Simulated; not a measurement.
# Structural relaxation of random alloy of the zinc-blende GaP-GaAs line, x = 0.875 (64 atoms), part 3 of 3

How does random alloy of the zinc-blende GaP-GaAs line, x = 0.875 (64 atoms) relax, and what do bonds, charges and levels look like afterwards?

Kohn-Sham DFT, PBE, PAW (set soft_2), plane waves.

The cell: 32 Ga, 28 As and 4 P. The host structure and its lattice constant were typed by rule, without a check against the phase diagram. Only the Γ point is sampled in the main run, in a cell whose shortest periodic width is 11 Å.

So far. Step 3 (Cell and atoms relaxed): The relaxation changed the energy by -9.28 meV/atom, and atoms moved by 0.049 Å r.m.s., 0.10 Å at most. Step 6 (K-mesh 2×2×2): Forces differ from those of the single point at the relaxed geometry by 7.9 meV/Å r.m.s.; the energy by -92 meV/atom, the pressure by -0.14 GPa and the gap by +0.015 eV. It took 3.2 min and 8 cycles; the reference's time can't be set against it, since the two runs asked for unlike analyses.

## Step 7: Functional HSE06

HSE06 mixes in a quarter of exact exchange at short range, which counters self-interaction, at a higher cost.

This step: Kohn-Sham DFT, HSE06, PAW (set soft_2), plane waves.

The input, input.yaml:

```yaml
crystal:
  lattice:
    - [11.43393, 0.00029, -0.00017]
    - [0.00029, 11.43492, 0.00013]
    - [-0.00017, 0.00013, 11.43425]
  atoms:
    [... the 64 atom lines of step 5 ...]
kpoints:
  mp_grid: { grid: [1, 1, 1] }
hamiltonian:
  xc: hse06
scf:
  occupations: { method: fermi_dirac, width: 0.025 }
output:
  forces: true
  stress: true
  populations: true
  dos:
    method: { smearing: { sigma: 0.08 } }
    de: 0.05
    projected: { site_lists: { As: [As], Ga: [Ga], P: [P] } }
  eigenvalues: true
```

Run with:

```
dft run input.yaml --threads 4 --pin off --max-ram 8192MiB --backend cpu --events-out ev --progress --plain --runs-dir out
```

Numbers of over 12 decimals in the logs are rounded to 6 here.

Output:

```text
Warning: output.stress: scf.convergence.dr2_threshold = 1e-7 eV (the SCF's general default) is looser than the 1.6e-9 eV advised for a printed stress (1e-10 eV for each atom of the cell: 64, of which 16 are counted). What an SCF threshold leaves in a stress goes as its square root, and in the free energy as the threshold itself, and one threshold admits the most on a small cell: [...]
Warning: output.stress: scf.exx.energy_threshold = 1e-6 eV is looser than the 1.6e-7 eV advised for a stress under a hybrid functional (1e-8 eV for each atom of the cell: 64, of which 16 are counted). Every SCF of the exchange loop can meet its threshold on dr2 while the loop round them stops early: [...]
exact exchange: scf.exx.singularity resolves to wigner_seitz, which cuts the screened interaction at the faces of the exchange supercell's Wigner-Seitz cell, so that each pair interacts once, at the shortest of its separations (the periodic images that this leaves out come, [...]
[...]
Crystal: 64 atoms, lattice volume = 1494.983 Å³
Basis set: ecut = 420 eV, 29279 PW (Γ), exchange–correlation on 160×160×160 points (8 copies of the dense FFT grid, shifted against one another)
Bands: 514, of which v1, the nominal top of the filled ones, is band 428 counted from 1 (427 counted from 0)
Symmetry: 1 space group operations
[...]
k-points: 1
[...]
SCF iter   1: F=—  HF=-260068.091786 eV  |F-HF|=—  |Δ(HF+E_count)|=         —  Δρ=1.86e-3  dr2=2.60e-2  ethr=1.77e-3  ⟨swp⟩=18.0  Hψ=2018  notcnv=0
[...]
SCF iter   5: F=—  HF=-260068.103208 eV  |F-HF|=—  |Δ(HF+E_count)|=   7.14e-5  Δρ=5.36e-5  dr2=1.16e-4  ethr=7.47e-8  ⟨swp⟩=5.0  Hψ=1110  notcnv=0  defer=22
SCF iter   6: F=-260068.103198 eV  HF=-260068.103199 eV  |F-HF|=5.38e-7  |Δ(HF+E_count)|=   9.30e-6  Δρ=1.48e-5  dr2=4.83e-6  ethr=1.36e-8  ⟨swp⟩=5.0  Hψ=1120  notcnv=0  defer=19
SCF 1 stopped early in 6 iterations: F = -260068.103198 eV  dr2 = 4.83e-6
[...]
the semilocal start has a gap of 0.298 eV: under exact exchange another state, often on complex orbitals, can lie lower than the one that it leads to. A single point with scf.lower_state_search: full and scf.eigensolver.gamma_real: false can look for it
[...]
Exchange kernel: α = 0.2500, screened, ω = 0.2079 Å⁻¹, Wigner–Seitz truncation, v(0) = 962.8909 eV·Å³, q-mesh 1×1×1, nearest image of the exchange supercell L = 11.43 Å, pair-density grid 50×50×50, without the augmentation charges, whose exchange is taken in its separable form (sized by the pseudopotential files, [...]
Frozen-core exchange: fock
SCF iter   1: F=—  HF=-260122.017900 eV  |F-HF|=—  |Δ(HF+E_count)|=         —  Δρ=1.26e-2  dr2=9.18e-1  ethr=5.64e-9  ⟨swp⟩=18.0  Hψ=3451  notcnv=0
[...]
SCF iter   7: F=—  HF=-260121.708991 eV  |F-HF|=—  |Δ(HF+E_count)|=   6.70e-3  Δρ=2.53e-4  dr2=1.29e-3  ethr=5.64e-9  ⟨swp⟩=5.0  Hψ=2000  notcnv=0
SCF iter   8: F=-260121.708567 eV  HF=-260121.708606 eV  |F-HF|=3.84e-5  |Δ(HF+E_count)|=   3.86e-4  Δρ=4.37e-5  dr2=8.79e-5  ethr=5.64e-9  ⟨swp⟩=4.0  Hψ=1554  notcnv=0
SCF 2 stopped early in 8 iterations: F = -260121.708567 eV  dr2 = 8.79e-5
  Residual-converged pass: ⟨swp⟩=4.0  Hψ=1214  notcnv=0  max |occ|·‖R‖ = 6.1e-6 eV (tolerance 6.7e-6 eV)  dr2=8.78e-5  dr2_onsite=6.76e-6  max |Δocc| = 3.5e-16
[...]
hybrid outer 1: dexx = +3.475e-1 eV, tail = 1.69e-3 eV
[...]
Frozen-core exchange: fock
SCF iter   1: F=—  HF=-260121.709270 eV  |F-HF|=—  |Δ(HF+E_count)|=         —  Δρ=6.61e-5  dr2=1.20e-4  ethr=9.88e-7  ⟨swp⟩=11.0  Hψ=1334  notcnv=0
[...]
SCF iter   7: F=—  HF=-260121.709308 eV  |F-HF|=—  |Δ(HF+E_count)|=   1.01e-7  Δρ=8.85e-7  dr2=3.70e-8  ethr=4.20e-11  ⟨swp⟩=4.0  Hψ=1101  notcnv=0  defer=28
SCF iter   8: F=-260121.709308 eV  HF=-260121.709308 eV  |F-HF|=5.70e-9  |Δ(HF+E_count)|=   2.78e-8  Δρ=5.84e-7  dr2=8.01e-9  ethr=3.77e-12 (applied; sched 3.62e-12)  ⟨swp⟩=5.0  Hψ=1148  notcnv=0  defer=28
SCF 3 converged in 8 iterations: F = -260121.709308 eV  dr2 = 8.01e-9
[...]
hybrid outer 2: dexx = +4.120e-5 eV, tail = 7.30e-7 eV, Δε = 4.06e-3 eV (about 1.19e-4 eV left of the loop's levels), ΔF = 9.07e-3 eV/Å (tail 1.21e-3)
[...]
Frozen-core exchange: fock
SCF iter   1: F=—  HF=-260121.709304 eV  |F-HF|=—  |Δ(HF+E_count)|=         —  Δρ=1.67e-6  dr2=4.01e-8  ethr=4.26e-10  ⟨swp⟩=20.0  Hψ=1659  notcnv=12
[...]
SCF iter   4: F=-260121.709304 eV  HF=-260121.709304 eV  |F-HF|=8.73e-10  |Δ(HF+E_count)|=   2.39e-9  Δρ=1.77e-7  dr2=1.34e-9  ethr=3.63e-12 (applied; sched 1.48e-12)  ⟨swp⟩=3.0  Hψ=950  notcnv=0
SCF 4 converged in 4 iterations: F = -260121.709304 eV  dr2 = 1.34e-9
[...]
hybrid SCF converged: 3 outer / 20 inner (+6 warm-up), last move |dexx| = 3.62e-8 eV, tail = 3.46e-9 eV
Stability not checked: this state was not tested for a lower state beside it, because the functional holds exact exchange (a hybrid, or Hartree-Fock), whose exchange loop this test does not read (fock_operator; see scf.lower_state_search)
Free energy (F): -260121.709304 eV
Frozen-core exchange: fock
[...]
Internal energy: -260121.709304 eV  (E = F + TS)
E sigma→0 (E₀):  -260121.709304 eV
Fermi energy:    7.694716 eV
[...]
Σ components = -260121.709304   (vs F -260121.709304, Δ=2.91e-11)
--- Forces (eV/Å), atoms counted from 1 ---
  atom   1  Ga    -0.00255820    -0.00320942    -0.00213271
  atom   2  As     0.00532914     0.00499410    -0.00230135
  atom   3  Ga    -0.02212515    -0.01900582    -0.02415953
  atom   4  P     -0.00268851     0.00136565    -0.00520227
[...]
atom  64  As     0.00128814    -0.00029549    -0.00650971
  max |Σ_I F_I| component: 6.06e-5 eV/Å
--- Stress (GPa, compression-positive) ---
       -2.080772      -0.001430       0.001356
       -0.001430      -2.085729      -0.000832
        0.001356      -0.000832      -2.084023
  P = ⅓ Tr σ = -2.0835 GPa (-20.835 kbar)
--- Band table (eV) ---
[...]
--- Löwdin populations: 64 sites ---
  site symbol       q [e]
     0     Ga     12.8748
     1     As     15.0866
     2     Ga     12.8749
[...]
63     As     15.0839
  spilling = 0.001547 (of n_electrons = 856.000000)
```

The job ended after 6.6 min (4 threads of Intel Xeon Platinum 8488C (Sapphire Rapids), shared host; peak memory 5.5 GiB; 25 min of CPU time).

The program notes that the gap was narrow in the semilocal warm-up, the exchange threshold is loose for the stress and the SCF threshold is loose for the stress.

Geometry and reference: those of the single point at the relaxed geometry.

Forces differ from those of the single point at the relaxed geometry by 11 meV/Å r.m.s.; the pressure by -2.1 GPa and the gap by +0.93 eV. It took 6.6 min and 26 cycles; the reference's time can't be set against it, since the two runs asked for unlike analyses.

Read from the output:

```yaml
free_energy: -260121.7093 eV
free_energy_per_atom: -4064.4017 eV/atom
scf_cycles: 26
pressure: -2.084 GPa
r_m_s_force_component: 0.01067 eV/Å
longest_force: 0.0439 eV/Å
fermi_energy: 7.695 eV
spacing_of_highest_filled_and_lowest_empty_level: 1.228 eV
spilling_of_the_projection: 0.001547
```

Löwdin charges by element (they lack the spilled electrons, 0.021 e an atom on average):

| element | coordination | atoms | mean charge (e) | spread | least | most |
| --- | --- | --- | --- | --- | --- | --- |
| As | all | 28 | -0.0851 | 0.0012 | -0.0872 | -0.0827 |
| Ga | all | 32 | 0.125 | 0.0027 | 0.12 | 0.131 |
| P | all | 4 | -0.0717 | 0.001 | -0.0734 | -0.0708 |

States in the cell by windows of 1 eV, zero at the Fermi level; the larger projections on atomic orbitals stand beside the total:

| from (eV) | to (eV) | total | As p | Ga p | Ga s | P p | As s |
| --- | --- | --- | --- | --- | --- | --- | --- |
| -10 | -8 | 0.0 | 0.0 | 0.0 | 0.0 | 0.0 | 0.0 |
| -8 | -7 | 26.0 | 10.0 | 1.5 | 12.4 | 1.7 | 0.2 |
| -7 | -6 | 24.0 | 8.9 | 2.2 | 8.6 | 1.4 | 2.2 |
| -6 | -5 | 0.0 | 0.0 | 0.0 | 0.0 | 0.0 | 0.0 |
| -5 | -4 | 44.0 | 20.6 | 11.8 | 4.4 | 4.4 | 2.0 |
| -4 | -3 | 28.0 | 15.5 | 10.3 | 0.4 | 1.5 | 0.1 |
| -3 | -2 | 26.6 | 15.4 | 7.7 | 0.0 | 3.2 | 0.0 |
| -2 | -1 | 37.4 | 25.3 | 9.7 | 0.0 | 2.0 | 0.0 |
| -1 | 0 | 6.0 | 4.6 | 0.8 | 0.0 | 0.5 | 0.0 |
| 0 | 1 | 2.3 | 0.0 | 0.1 | 1.3 | 0.0 | 0.7 |
| 1 | 2 | 20.0 | 3.0 | 6.1 | 5.1 | 0.5 | 2.9 |
| 2 | 3 | 34.9 | 7.1 | 13.4 | 8.2 | 1.0 | 2.6 |
| 3 | 4 | 18.3 | 3.2 | 7.9 | 2.0 | 0.5 | 1.8 |
| 4 | 5 | 40.2 | 11.6 | 15.2 | 4.6 | 1.8 | 0.0 |

Between -26 and -10 eV lie 384 more states.

The stored curve holds about 576 of the 856 electrons; the rest, give or take the few that broadening carries across the Fermi level, lie in deeper levels below its range.

The levels nearest the highest filled one (over half full), pooled over k-points and spins:

| level less the highest filled one (eV) | occupation |
| --- | --- |
| -1.11 | 2 |
| -1.10 | 2 |
| -1.10 | 2 |
| -0.006 | 2 |
| -0.0053 | 2 |
| 0 | 2 |
| 1.23 | 0 |
| 1.71 | 0 |
| 1.72 | 0 |
| 1.72 | 0 |
| 1.72 | 0 |
| 2.12 | 0 |

## Step 8: Functional r2SCAN (500 eV)

The meta-GGA r2SCAN uses the kinetic energy density as well as the density and its gradient. Besides, the cutoff goes from 420 to 500 eV.

This step: Kohn-Sham DFT, r2SCAN, PAW (set soft_2), plane waves.

Changes to input.yaml since step 7:

```diff
@@ -10,3 +10,3 @@
 hamiltonian:
-  xc: hse06
+  xc: r2scan
 scf:
```

Output:

```text
[...]
Crystal: 64 atoms, lattice volume = 1494.983 Å³
Basis set: ecut = 500 eV, 37993 PW (Γ), exchange–correlation on 360×360×360 points (64 copies of the dense FFT grid, shifted against one another)
Bands: 514, of which v1, the nominal top of the filled ones, is band 428 counted from 1 (427 counted from 0)
Symmetry: 1 space group operations
[...]
k-points: 1
[...]
SCF iter   1: F=—  HF=-260556.638179 eV  |F-HF|=—  |Δ(HF+E_count)|=         —  Δρ=9.42e-3  dr2=5.48e-1  dr2_τ=1.50e-1  ethr=1.77e-3  ⟨swp⟩=6.0  Hψ=1883  notcnv=0  defer=5
[...]
SCF iter   8: F=—  HF=-260556.951476 eV  |F-HF|=—  |Δ(HF+E_count)|=   3.75e-7  Δρ=4.89e-6  dr2=1.02e-6  dr2_τ=9.80e-9  ethr=4.88e-10  ⟨swp⟩=3.0  Hψ=907  notcnv=0  defer=81
SCF iter   9: F=-260556.951476 eV  HF=-260556.951476 eV  |F-HF|=1.83e-8  |Δ(HF+E_count)|=   2.05e-7  Δρ=1.94e-6  dr2=6.81e-8  dr2_τ=6.84e-10  ethr=1.17e-11  ⟨swp⟩=11.0  Hψ=3566  notcnv=0
SCF 1 converged in 9 iterations: F = -260556.951476 eV  dr2 = 6.81e-8
[...]
SCF converged after 9 iterations
Free energy (F): -260556.951476 eV
[...]
Internal energy: -260556.951476 eV  (E = F + TS)
E sigma→0 (E₀):  -260556.951476 eV
Entropy (-TS):   -0.000000 eV (-0.000 meV/atom)
Fermi energy:    7.657718 eV
[...]
Σ components = -260556.951476   (vs F -260556.951476, Δ=0.00e0)
--- Forces (eV/Å), atoms counted from 1 ---
  atom   1  Ga    -0.00489279    -0.00672719    -0.00181122
  atom   2  As     0.00655635     0.00642187    -0.00214660
  atom   3  Ga    -0.02359732    -0.01931943    -0.02560566
  atom   4  P     -0.00266300     0.00066042    -0.00682404
[...]
atom  64  As     0.00121531     0.00018846    -0.00879297
  max |Σ_I F_I| component: 2.79e-6 eV/Å
--- Stress (GPa, compression-positive) ---
       -2.649758      -0.001298       0.001339
       -0.001298      -2.652311      -0.000827
        0.001339      -0.000827      -2.650979
  P = ⅓ Tr σ = -2.6510 GPa (-26.510 kbar)
--- Band table (eV) ---
[...]
--- Löwdin populations: 64 sites ---
  site symbol       q [e]
     0     Ga     12.8772
     1     As     15.0829
     2     Ga     12.8819
[...]
63     As     15.0803
  spilling = 0.001598 (of n_electrons = 856.000000)
```

Elapsed: 45 s, on 4 threads; peak memory 4.8 GiB; 2.9 min of CPU time.

Geometry and reference: those of the single point at the relaxed geometry.

Forces differ from those of the single point at the relaxed geometry by 11 meV/Å r.m.s.; the pressure by -2.7 GPa and the gap by +0.48 eV. It took 45 s and 9 cycles; the reference's time can't be set against it, since the two runs asked for unlike analyses.

## Step 9: Functional PBEsol

PBEsol restores the gradient expansion of exchange for slowly varying densities and usually gives shorter bonds in solids than PBE.

This step: Kohn-Sham DFT, PBEsol, PAW (set soft_2), plane waves.

Changes to input.yaml since step 8:

```diff
@@ -10,3 +10,3 @@
 hamiltonian:
-  xc: r2scan
+  xc: pbesol
 scf:
```

Output:

```text
[...]
Crystal: 64 atoms, lattice volume = 1494.983 Å³
Basis set: ecut = 420 eV, 29279 PW (Γ), exchange–correlation on 160×160×160 points (8 copies of the dense FFT grid, shifted against one another)
Bands: 514, of which v1, the nominal top of the filled ones, is band 428 counted from 1 (427 counted from 0)
Symmetry: 1 space group operations
[...]
k-points: 1
[...]
SCF iter   1: F=—  HF=-257521.213142 eV  |F-HF|=—  |Δ(HF+E_count)|=         —  Δρ=1.25e-3  dr2=3.91e-2  ethr=1.77e-3  ⟨swp⟩=7.0  Hψ=2046  notcnv=0
[...]
SCF iter   7: F=—  HF=-257521.148660 eV  |F-HF|=—  |Δ(HF+E_count)|=   9.71e-7  Δρ=3.46e-6  dr2=1.82e-7  ethr=2.30e-10  ⟨swp⟩=3.0  Hψ=997  notcnv=0  defer=75
SCF iter   8: F=-257521.148660 eV  HF=-257521.148660 eV  |F-HF|=6.81e-9  |Δ(HF+E_count)|=   1.38e-7  Δρ=8.77e-7  dr2=1.18e-8  ethr=1.17e-11  ⟨swp⟩=13.0  Hψ=2645  notcnv=0
SCF 1 converged in 8 iterations: F = -257521.148660 eV  dr2 = 1.18e-8
[...]
SCF converged after 8 iterations
Free energy (F): -257521.148660 eV
[...]
Internal energy: -257521.137957 eV  (E = F + TS)
E sigma→0 (E₀):  -257521.143308 eV
Entropy (-TS):   -0.010703 eV (-0.167 meV/atom)
Fermi energy:    7.502911 eV
[...]
Σ components = -257521.148660   (vs F -257521.148660, Δ=0.00e0)
--- Forces (eV/Å), atoms counted from 1 ---
  atom   1  Ga    -0.00394985    -0.00515158    -0.00156376
  atom   2  As     0.00451119     0.00431006     0.00062771
  atom   3  Ga    -0.01170584    -0.00757922    -0.01288284
  atom   4  P     -0.00055775    -0.00164347    -0.00365131
[...]
atom  64  As    -0.00103851     0.00129060    -0.00592482
  max |Σ_I F_I| component: 2.88e-6 eV/Å
--- Stress (GPa, compression-positive) ---
       -2.808638      -0.000434       0.001035
       -0.000434      -2.809587      -0.000529
        0.001035      -0.000529      -2.808192
  P = ⅓ Tr σ = -2.8088 GPa (-28.088 kbar)
--- Band table (eV) ---
[...]
--- Löwdin populations: 64 sites ---
  site symbol       q [e]
     0     Ga     12.9293
     1     As     15.0345
     2     Ga     12.9334
[...]
63     As     15.0326
  spilling = 0.001426 (of n_electrons = 856.000000)
```

Run time: 18 s. Hardware: 4 threads; peak memory 2.4 GiB.

Geometry and reference: those of the single point at the relaxed geometry.

Forces differ from those of the single point at the relaxed geometry by 5.6 meV/Å r.m.s.; the pressure by -2.8 GPa and the gap by -0.074 eV.

## Step 10: The ladder side by side

Differences are against the single point at the relaxed geometry (Kohn-Sham DFT, PBE, PAW (set soft_2), plane waves), whose r.m.s. force component is 9.9e-4 eV/Å. Energies are set beside the reference only for runs with its functional, potentials and electron count. Times are for 4 threads of Intel Xeon Platinum 8488C (Sapphire Rapids), shared host. The reference's time includes grids, which some other runs skip.

| run | Δ force, r.m.s. (meV/Å) | Δ energy (meV/atom) | Δ pressure (GPa) | Δ gap (eV) | cycles | time | host memory (GiB) |
| --- | --- | --- | --- | --- | --- | --- | --- |
| reference | - | - | - | - | 9 | 23 s | 2.4 |
| k-mesh 2×2×2 | 7.9 | -91.9 | -0.137 | 0.0147 | 8 | 3.2 min | 5.9 |
| functional HSE06 | 10.6 | - | -2.09 | 0.933 | 26 | 6.6 min | 5.5 |
| functional r2SCAN (500 eV) | 11.4 | - | -2.65 | 0.483 | 9 | 45 s | 4.8 |
| functional PBEsol | 5.59 | - | -2.81 | -0.0738 | 8 | 18 s | 2.4 |

## Step 11: What came out

| Item | Value |
| --- | --- |
| energy change in the relaxation | -9.277 meV/atom |
| r.m.s. displacement | 0.049 Å |
| largest displacement | 0.103 Å |
| free energy per atom | -4063.5636 eV/atom |
| density | 4.946 g/cm³ |
| pressure | 0.002054 GPa |
| r.m.s. force component | 0.00099 eV/Å |
| gap (highest filled to lowest empty level) | 0.2942 eV |
| wall time of the 7 DFT runs | 12 min |

Relaxation lowers the energy by 9.28 meV/atom and moves atoms by 0.049 Å r.m.s.; the r.m.s. force component goes from 0.26 to 9.9e-4 eV/Å. Displacements are taken in the final cell, so they leave out its strain. By the final cutoffs no bond was broken or made. The cell shrank by 0.1 % in volume. From the first step to the last the energy fell by 0.594 eV, across changes of basis, and the largest move was 0.10 Å (Ga41). The Ga-P bonds change most in mean length: from 2.476 Å (spread 0.031) to 2.416 Å (spread 0.005). Counting bonds as in the table, all As atoms have 4, all Ga atoms have 4 and all P atoms have 4 bonded neighbours. The highest filled and lowest empty levels differ by 0.294 eV (at Γ alone); a semilocal functional tends to put such gaps too low.

Among the changes of functional, dispersion, potentials or spin set against this reference, functional r2SCAN (500 eV) moves the forces most, by 11 meV/Å r.m.s. The gap changes by +0.93 eV with HSE06.

[Logs are printed without paths, hosts, clocks, repeated set-up lines and the standing remarks that a program may print on its own settings, such as how far it seeks lower states.]

[Hosts, paths, dates, database ids (printed as entryN), source tags and the programs' standing remarks are cut or masked in the printed files.]
